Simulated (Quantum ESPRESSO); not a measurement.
# Band extrema and thermoelectric coefficients of AlGaN2 ([0001] superlattice of 1 + 1 bilayers, cell built by hand), part 2 of 6

Wanted: the gap, valleys, effective masses and constant-relaxation-time transport of AlGaN2 ([0001] superlattice of 1 + 1 bilayers, cell built by hand).

Quantum ESPRESSO 7.5; DFT PBEsol, scalar-relativistic, plane waves, GBRV ultrasoft pseudopotentials.

So far, gap on the ground-state mesh (eV): step 2 (a first look on a coarse mesh) 2.81.

The structure was built from a prototype and need not be the compound's stable phase.

## (3) Relaxing the structure

Gaps and masses hang on the geometry, which is therefore relaxed at this level first.

Contents of relax.in:

```
&control
   calculation = 'vc-relax'
   prefix = 'x'
   outdir = './tmp'
   pseudo_dir = './pseudo'
   tprnfor = .true.
   tstress = .true.
   forc_conv_thr = 2.0d-05
   etot_conv_thr = 1.0d-07
   nstep = 40
/
&system
   ibrav = 0
   nat = 4
   ntyp = 3
   ecutwfc = 45.0
   ecutrho = 270.0
   occupations = 'fixed'
   nbnd = 18
/
&electrons
   conv_thr = 1.0d-11
   mixing_beta = 0.7
   electron_maxstep = 100
/
&ions
/
&cell
   press_conv_thr = 0.1
/
ATOMIC_SPECIES
 Ga     69.7230  Ga.upf
 Al     26.9815  Al.upf
 N      14.0070  N.upf
CELL_PARAMETERS angstrom
     3.150000000    0.000000000    0.000000000
    -1.575000000    2.727980000    0.000000000
     0.000000000    0.000000000    5.103000000
ATOMIC_POSITIONS crystal
 Ga     0.333333000   0.666667000   0.000000000
 Al     0.666667000   0.333333000   0.500000000
 N      0.333333000   0.666667000   0.375000000
 N      0.666667000   0.333333000   0.875000000
K_POINTS automatic
 9 9 4 0 0 0
```

Run with:

```console
OMP_NUM_THREADS=1 mpirun -n 4 pw.x -nk 4 -in relax.in > relax.out
```

What it wrote:

```text
[banner, memory and clock lines left out]
Program PWSCF v.7.5

     Message from routine setup:
     using ibrav=0 with symmetry is DISCOURAGED, use correct ibrav instead

     G-vector sticks info

     bravais-lattice index     =            0
     lattice parameter (alat)  =       5.9526  a.u.
     unit-cell volume          =     295.9197 (a.u.)^3
     number of atoms/cell      =            4
     number of atomic types    =            3
     number of electrons       =        32.00
     number of Kohn-Sham states=           18
     kinetic-energy cutoff     =      45.0000  Ry
     charge density cutoff     =     270.0000  Ry
     scf convergence threshold =      1.0E-11
     mixing beta               =       0.7000
     number of iterations used =            8  plain     mixing
     energy convergence thresh.=      1.0E-07
     force convergence thresh. =      2.0E-05
     press convergence thresh. =      1.0E-01
     Exchange-correlation= SLA  PW   PSX  PSC
                           (   1   4  10   8   0   0   0)
     nstep                     =           40

     celldm(1)=   5.952637  celldm(2)=   0.000000  celldm(3)=   0.000000
     celldm(4)=   0.000000  celldm(5)=   0.000000  celldm(6)=   0.000000

     crystal axes: (cart. coord. in units of alat)
               a(1) = (   1.000000   0.000000   0.000000 )
               a(2) = (  -0.500000   0.866025   0.000000 )
               a(3) = (   0.000000   0.000000   1.620000 )

     reciprocal axes: (cart. coord. in units 2 pi/alat)
               b(1) = (  1.000000  0.577350 -0.000000 )
               b(2) = (  0.000000  1.154701  0.000000 )
               b(3) = (  0.000000 -0.000000  0.617284 )

     PseudoPot. # 1 for Ga read from file:
     ./pseudo/Ga.upf
     Pseudo is Ultrasoft + core correction, Zval = 19.0
     Using radial grid of  871 points,  6 beta functions with:
                l(1) =   0
                l(2) =   0
                l(3) =   1
                l(4) =   1
                l(5) =   2
                l(6) =   2
     Q(r) pseudized with  8 coefficients,  rinner =    1.250   1.250   1.250
                                                       1.250   1.250

     PseudoPot. # 2 for Al read from file:
     ./pseudo/Al.upf
     Pseudo is Ultrasoft + core correction, Zval =  3.0
     Using radial grid of  893 points,  3 beta functions with:
                l(1) =   0
                l(2) =   1
                l(3) =   2
     Q(r) pseudized with  8 coefficients,  rinner =    0.900   0.900   0.900
                                                       0.900   0.900

     PseudoPot. # 3 for N  read from file:
     ./pseudo/N.upf
     Pseudo is Ultrasoft + core correction, Zval =  5.0
     Using radial grid of  729 points,  4 beta functions with:
                l(1) =   0
                l(2) =   0
                l(3) =   1
                l(4) =   1
     Q(r) pseudized with  8 coefficients,  rinner =    0.900   0.900   0.900

     atomic species   valence    mass     pseudopotential
     Ga               19.00    69.72300     Ga( 1.00)
     Al                3.00    26.98150     Al( 1.00)
     N                 5.00    14.00700     N ( 1.00)

      6 Sym. Ops. (no inversion) found

   Cartesian axes

     site n.     atom                  positions (alat units)
         1        Ga     tau(   1) = (  -0.0000005   0.5773506   0.0000000  )
         2        Al     tau(   2) = (   0.5000005   0.2886748   0.8100000  )
         3        N      tau(   3) = (  -0.0000005   0.5773506   0.6075000  )
         4        N      tau(   4) = (   0.5000005   0.2886748   1.4175000  )

     number of k points=    43
                       cart. coord. in units 2pi/alat
        k(    1) = (   0.0000000   0.0000000   0.0000000), wk =   0.0061728
        k(    2) = (   0.0000000   0.0000000   0.1543210), wk =   0.0123457
        k(    3) = (   0.0000000   0.0000000  -0.3086420), wk =   0.0061728
        k(    4) = (   0.0000000   0.1283001   0.0000000), wk =   0.0370370
        k(    5) = (   0.0000000   0.1283001   0.1543210), wk =   0.0370370
        k(    6) = (   0.0000000   0.1283001  -0.3086420), wk =   0.0370370
        k(    7) = (   0.0000000   0.2566001   0.0000000), wk =   0.0370370
        k(    8) = (   0.0000000   0.2566001   0.1543210), wk =   0.0370370
        k(    9) = (   0.0000000   0.2566001  -0.3086420), wk =   0.0370370
        k(   10) = (   0.0000000   0.3849002   0.0000000), wk =   0.0370370
        k(   11) = (   0.0000000   0.3849002   0.1543210), wk =   0.0370370
        k(   12) = (   0.0000000   0.3849002  -0.3086420), wk =   0.0370370
        k(   13) = (   0.0000000   0.5132002   0.0000000), wk =   0.0370370
        k(   14) = (   0.0000000   0.5132002   0.1543210), wk =   0.0370370
        k(   15) = (   0.0000000   0.5132002  -0.3086420), wk =   0.0370370
        k(   16) = (   0.1111111   0.1924501   0.0000000), wk =   0.0370370
[...]
Dense  grid:    22203 G-vectors     FFT dimensions: (  32,  32,  54)

     Smooth grid:    11999 G-vectors     FFT dimensions: (  25,  25,  45)

     Initial potential from superposition of free atoms

     starting charge      30.9976, renormalised to      32.0000
     Starting wfcs are   24 randomized atomic wfcs

     per-process dynamical memory:    32.1 Mb

     Self-consistent Calculation

     iteration #  1     ecut=    45.00 Ry     beta= 0.70
     Davidson diagonalization with overlap
     ethr =  1.00E-02,  avg # of iterations =  2.2

     total energy              =    -460.37473874 Ry
     estimated scf accuracy    <       3.18244224 Ry

     iteration #  2     ecut=    45.00 Ry     beta= 0.70
     Davidson diagonalization with overlap
     ethr =  9.95E-03,  avg # of iterations =  2.0

     total energy              =    -461.65763655 Ry
     estimated scf accuracy    <       2.97968346 Ry

     iteration #  3     ecut=    45.00 Ry     beta= 0.70
     Davidson diagonalization with overlap
     ethr =  9.31E-03,  avg # of iterations =  2.0

     total energy              =    -462.12501227 Ry
     estimated scf accuracy    <       0.08238964 Ry

     iteration #  4     ecut=    45.00 Ry     beta= 0.70
     Davidson diagonalization with overlap
     ethr =  2.57E-04,  avg # of iterations =  2.3

     total energy              =    -462.13301992 Ry
     estimated scf accuracy    <       0.00904289 Ry

     iteration #  5     ecut=    45.00 Ry     beta= 0.70
     Davidson diagonalization with overlap
     ethr =  2.83E-05,  avg # of iterations =  4.0

     total energy              =    -462.13557623 Ry
     estimated scf accuracy    <       0.00189998 Ry

[...]
k(   40) = (   0.0000000  -0.5137538   0.1544867), wk =   0.0370370
        k(   41) = (  -0.1112310  -0.3210961   0.1544867), wk =   0.0740741
        k(   42) = (  -0.1112310  -0.4495346   0.1544867), wk =   0.0740741
        k(   43) = (  -0.2224619  -0.5137538   0.1544867), wk =   0.0740741

     Dense  grid:    22155 G-vectors     FFT dimensions: (  32,  32,  54)

     Smooth grid:    11981 G-vectors     FFT dimensions: (  25,  25,  45)

     Initial potential from superposition of free atoms

     starting charge      30.9976, renormalised to      32.0000
     Starting wfcs are   24 randomized atomic wfcs

     per-process dynamical memory:    48.8 Mb

     Self-consistent Calculation

[...]
total energy              =    -462.13860714 Ry
[...]
iteration #  7     ecut=    45.00 Ry     beta= 0.70
     Davidson diagonalization with overlap
     ethr =  1.56E-06,  avg # of iterations =  2.3

     total energy              =    -462.13870688 Ry
     estimated scf accuracy    <       0.00006022 Ry

     iteration #  8     ecut=    45.00 Ry     beta= 0.70
     Davidson diagonalization with overlap
     ethr =  1.88E-07,  avg # of iterations =  2.3

     total energy              =    -462.13871055 Ry
     estimated scf accuracy    <       0.00000856 Ry

     iteration #  9     ecut=    45.00 Ry     beta= 0.70
     Davidson diagonalization with overlap
     ethr =  2.68E-08,  avg # of iterations =  3.4

     total energy              =    -462.13871311 Ry
     estimated scf accuracy    <       0.00000014 Ry

     iteration # 10     ecut=    45.00 Ry     beta= 0.70
     Davidson diagonalization with overlap
     ethr =  4.44E-10,  avg # of iterations =  3.0

     total energy              =    -462.13871316 Ry
     estimated scf accuracy    <       0.00000004 Ry

     iteration # 11     ecut=    45.00 Ry     beta= 0.70
     Davidson diagonalization with overlap
     ethr =  1.17E-10,  avg # of iterations =  2.3

     total energy              =    -462.13871317 Ry
     estimated scf accuracy    <          2.8E-09 Ry

     iteration # 12     ecut=    45.00 Ry     beta= 0.70
     Davidson diagonalization with overlap
     ethr =  8.75E-12,  avg # of iterations =  2.8

     total energy              =    -462.13871317 Ry
     estimated scf accuracy    <          1.2E-10 Ry

     iteration # 13     ecut=    45.00 Ry     beta= 0.70
     Davidson diagonalization with overlap
     ethr =  3.59E-13,  avg # of iterations =  3.3

     total energy              =    -462.13871317 Ry
     estimated scf accuracy    <          2.5E-12 Ry

     iteration # 14     ecut=    45.00 Ry     beta= 0.70
     Davidson diagonalization with overlap
     ethr =  1.00E-13,  avg # of iterations =  1.5

     End of self-consistent calculation

          k = 0.0000 0.0000 0.0000 (  1509 PWs)   bands (ev):

[...]
k = 0.0000-0.0000 0.1545 (  1521 PWs)   bands (ev):

[...]
k =-0.0000 0.1284-0.0000 (  1499 PWs)   bands (ev):

[...]
k =-0.0000 0.1284 0.1545 (  1510 PWs)   bands (ev):

[...]
k =-0.0000 0.1284-0.3090 (  1514 PWs)   bands (ev):

[...]
k =-0.0000 0.2569-0.0000 (  1511 PWs)   bands (ev):

[...]
k =-0.0000 0.2569 0.1545 (  1508 PWs)   bands (ev):

[...]
k =-0.0000 0.2569-0.3090 (  1500 PWs)   bands (ev):

[...]
k =-0.0000 0.3853-0.0000 (  1509 PWs)   bands (ev):

[...]
k =-0.0000 0.3853 0.1545 (  1506 PWs)   bands (ev):

[...]
k =-0.0000 0.3853-0.3090 (  1498 PWs)   bands (ev):

[...]
k =-0.0000 0.5138-0.0000 (  1515 PWs)   bands (ev):

[...]
k =-0.0000 0.5138 0.1545 (  1504 PWs)   bands (ev):

[...]
k =-0.0000 0.5138-0.3090 (  1498 PWs)   bands (ev):

[...]
k = 0.1112 0.1927 0.1545 (  1511 PWs)   bands (ev):

[...]
k = 0.1112 0.3211 0.1545 (  1508 PWs)   bands (ev):

[...]
k = 0.1112 0.4495 0.1545 (  1501 PWs)   bands (ev):

[...]
k = 0.1112 0.5780-0.0000 (  1492 PWs)   bands (ev):

[...]
k = 0.1112 0.5780 0.1545 (  1505 PWs)   bands (ev):

[...]
k = 0.1112 0.5780-0.3090 (  1486 PWs)   bands (ev):

[...]
k = 0.2225 0.3853-0.0000 (  1502 PWs)   bands (ev):

[...]
k = 0.2225 0.3853 0.1545 (  1498 PWs)   bands (ev):

[...]
k = 0.2225 0.3853-0.3090 (  1500 PWs)   bands (ev):

[...]
k = 0.2225 0.5138-0.0000 (  1497 PWs)   bands (ev):

[...]
k = 0.2225 0.5138 0.1545 (  1495 PWs)   bands (ev):

[...]
k = 0.2225 0.5138-0.3090 (  1496 PWs)   bands (ev):

[...]
k = 0.3337 0.5780-0.0000 (  1470 PWs)   bands (ev):

[...]
k = 0.3337 0.5780 0.1545 (  1482 PWs)   bands (ev):

[...]
k = 0.3337 0.5780-0.3090 (  1494 PWs)   bands (ev):

[...]
15.5356  15.8667

          k = 0.0000-0.1284 0.1545 (  1510 PWs)   bands (ev):

[...]
13.3971  15.1779

          k = 0.0000-0.2569 0.1545 (  1508 PWs)   bands (ev):

[...]
14.0048  15.9878

          k = 0.0000-0.3853 0.1545 (  1506 PWs)   bands (ev):

[...]
13.7487  15.3472

          k = 0.0000-0.5138 0.1545 (  1504 PWs)   bands (ev):

   -83.2141 -83.2136 -83.2133  -5.5590  -4.7905  -3.9728  -3.9371  -3.7554
    -3.3034  -2.5356   2.7116   3.8058   5.8601   6.7693   7.6249   7.8947
    13.4257  14.6919

          k =-0.1112-0.3211 0.1545 (  1508 PWs)   bands (ev):

   -83.2138 -83.2135 -83.2131  -5.7909  -5.0455  -3.9894  -3.9097  -3.8392
    -3.7259  -2.8918   3.7491   4.9967   5.8061   6.8682   7.8587   8.2198
    14.3984  15.7495

          k =-0.1112-0.4495 0.1545 (  1501 PWs)   bands (ev):

   -83.2139 -83.2136 -83.2132  -5.5856  -4.8356  -3.9667  -3.9326  -3.7899
    -3.4175  -2.5767   3.1641   4.0948   5.7039   6.4416   7.4598   7.8813
    14.0186  15.4183

          k =-0.2225-0.5138 0.1545 (  1495 PWs)   bands (ev):

   -83.2139 -83.2135 -83.2134  -5.5030  -4.7212  -3.9785  -3.9078  -3.8134
    -3.2173  -2.3005   3.1020   3.9936   5.0396   6.3111   6.6253   7.5495
    14.5714  15.9462

     highest occupied, lowest unoccupied level (ev):     9.0262   11.8508

!    total energy              =    -462.13871317 Ry
     estimated scf accuracy    <          7.0E-14 Ry

     The total energy is the sum of the following terms:
     one-electron contribution =    -413.56697958 Ry
     hartree contribution      =     223.66276959 Ry
     xc contribution           =     -63.26652158 Ry
     ewald contribution        =    -208.96798159 Ry

     convergence has been achieved in  14 iterations

     Forces acting on atoms (cartesian axes, Ry/au):

     atom    1 type  1   force =    -0.00000000    0.00000000   -0.00000821
     atom    2 type  2   force =     0.00000000   -0.00000000    0.00001206
     atom    3 type  3   force =     0.00000000   -0.00000000   -0.00000522
     atom    4 type  3   force =    -0.00000000    0.00000000    0.00000137

     Total force =     0.000016     Total SCF correction =     0.000001

     Computing stress (Cartesian axis) and pressure

          total   stress  (Ry/bohr**3)                   (kbar)     P=       -0.03
  -0.00000023   0.00000000  -0.00000000           -0.03        0.00       -0.00
   0.00000000  -0.00000023   0.00000000            0.00       -0.03        0.00
  -0.00000000   0.00000000  -0.00000016           -0.00        0.00       -0.02

     XML data file, charge density, pseudopotentials, collected wavefunctions
```

Wall time 80 s (4 MPI ranks of Intel Xeon at 2.70GHz, shared host); peak memory 0.09 GiB.

The steps of the relaxation:

| step | energy less that of the first step (eV) | largest force (eV/Å) | volume (Å³) |
| --- | --- | --- | --- |
| 1 | 0.0000 | 1.1739 | 43.85 |
| 2 | -0.0305 | 0.5039 | 43.78 |
| 3 | -0.0393 | 0.0338 | 43.69 |
| 4 | -0.0394 | 0.0211 | 43.71 |
| 5 | -0.0395 | 0.0168 | 43.72 |
| 6 | -0.0395 | 0.0060 | 43.71 |
| 7 | -0.0395 | 0.0017 | 43.71 |
| 8 | -0.0395 | 0.0007 | 43.71 |
| 9 | -0.0395 | 0.0003 | 43.71 |
| 10 | -0.0390 | 0.0003 | 43.71 |

| conventional cell, symmetrised | before | after | change |
| --- | --- | --- | --- |
| a (Å) | 3.150 | 3.147 | -0.1 % |
| b (Å) | 3.150 | 3.147 | -0.1 % |
| c (Å) | 5.103 | 5.098 | -0.1 % |
| volume (Å³/atom) | 10.96 | 10.93 | -0.3 % |

The atoms that moved most (Å, as changes of fractional coordinates times the final cell):

| atom | dx | dy | dz | length |
| --- | --- | --- | --- | --- |
| N3 | 0.000 | 0.000 | 0.046 | 0.046 |
| N4 | 0.000 | 0.000 | -0.029 | 0.029 |
| Al2 | 0.000 | 0.000 | -0.015 | 0.015 |

The relaxed structure:

```xyz
4
Lattice="3.1466 0.0000 0.0000 -1.5733 2.7250 0.0000 0.0000 0.0000 5.0975" Properties=species:S:1:pos:R:3 pbc="T T T"
Ga    0.0000    1.8167   -0.0031
Al    1.5733    0.9083    2.5341
N     0.0000    1.8167    1.9579
N     1.5733    0.9083    4.4318
```

This step gave:

| Item | Value |
| --- | --- |
| free energy | -6287.7175 eV |
| energy per atom | -1571.9294 eV |
| volume per atom | 10.93 Å³ |
| pressure | -0.002667 GPa |
| gap on the ground-state mesh | 2.825 eV |

The relaxation ends with a largest force of 3.1e-4 eV/Å.

[end of part 2 of 6]

[Launcher and loader lines and one remark on files are left out of these logs.]

[Logs are printed without paths, hosts, clocks, repeated set-up lines and the standing remarks that a program may print on its own settings, such as how far it seeks lower states.]

[Hosts, paths, dates, database ids (printed as entryN), source tags and the programs' standing remarks are cut or masked in the printed files.]
